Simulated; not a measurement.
Entries from a set of simulations; values are calculated unless marked as measured.

```json
{"subject": "Be4Sb2Se (built on the sites of a database entry of Ca4Sb2O): phonons and vibrational spectra", "lattice_ang": [[-2.223, 2.223, 6.1987], [2.223, -2.223, 6.1987], [2.223, 2.223, -6.1987]], "atoms": [["Be", 0.5, 0.0, 0.5], ["Be", 1.0, 0.5, 0.5], ["Be", 0.3272, 0.3272, 1.0], ["Be", 0.6728, 0.6728, 0.0], ["Sb", 0.1385, 0.1385, 1.0], ["Sb", 0.8615, 0.8615, 0.0], ["Se", 0.5, 0.5, 0.0]], "method": "DFT LDA, scalar-relativistic, plane waves, norm-conserving pseudopotentials", "program": "unnamed code", "settings_of_one_run": "cutoff 1197.3 eV, 12×12×12 k-mesh, Methfessel-Paxton occupations, smearing width 0.2 eV", "cost": "4 runs, 13 min in all on 8 threads of AMD EPYC 9B45 (Zen 5), shared host (the runs of this entry)", "notes": "The structure was built from a prototype and need not be the compound’s stable phase. With no gap, or one that is small against the smearing, the frequencies hang on the k mesh and the smearing, most of all near Kohn anomalies. Spin-orbit coupling is left out, which can matter for the heavy elements here. The starting cell was built on a prototype and not taken from a measurement, so the phase need not exist. These are harmonic frequencies at zero temperature: anharmonic shifts, linewidths and thermal expansion are left out.", "results": {"space_group_after_relaxation_within_0p01_a": "I4/mmm", "volume_per_atom": "17.5 Å³", "electronic_character": "no gap on this mesh", "highest_optical_mode_at_the_zone_centre_no_lo_to_term": "630 cm⁻¹", "lowest_optical_zone_centre_mode": "-353 cm⁻¹", "imaginary_modes_at_gamma_the_only_wavevector_solved": "yes"}}
```

[Logs are printed without paths, hosts, clocks, repeated set-up lines and the standing remarks that a program may print on its own settings, such as how far it seeks lower states.]

[Hosts, paths, dates, database ids (printed as entryN), source tags and the programs' standing remarks are cut or masked in the printed files.]
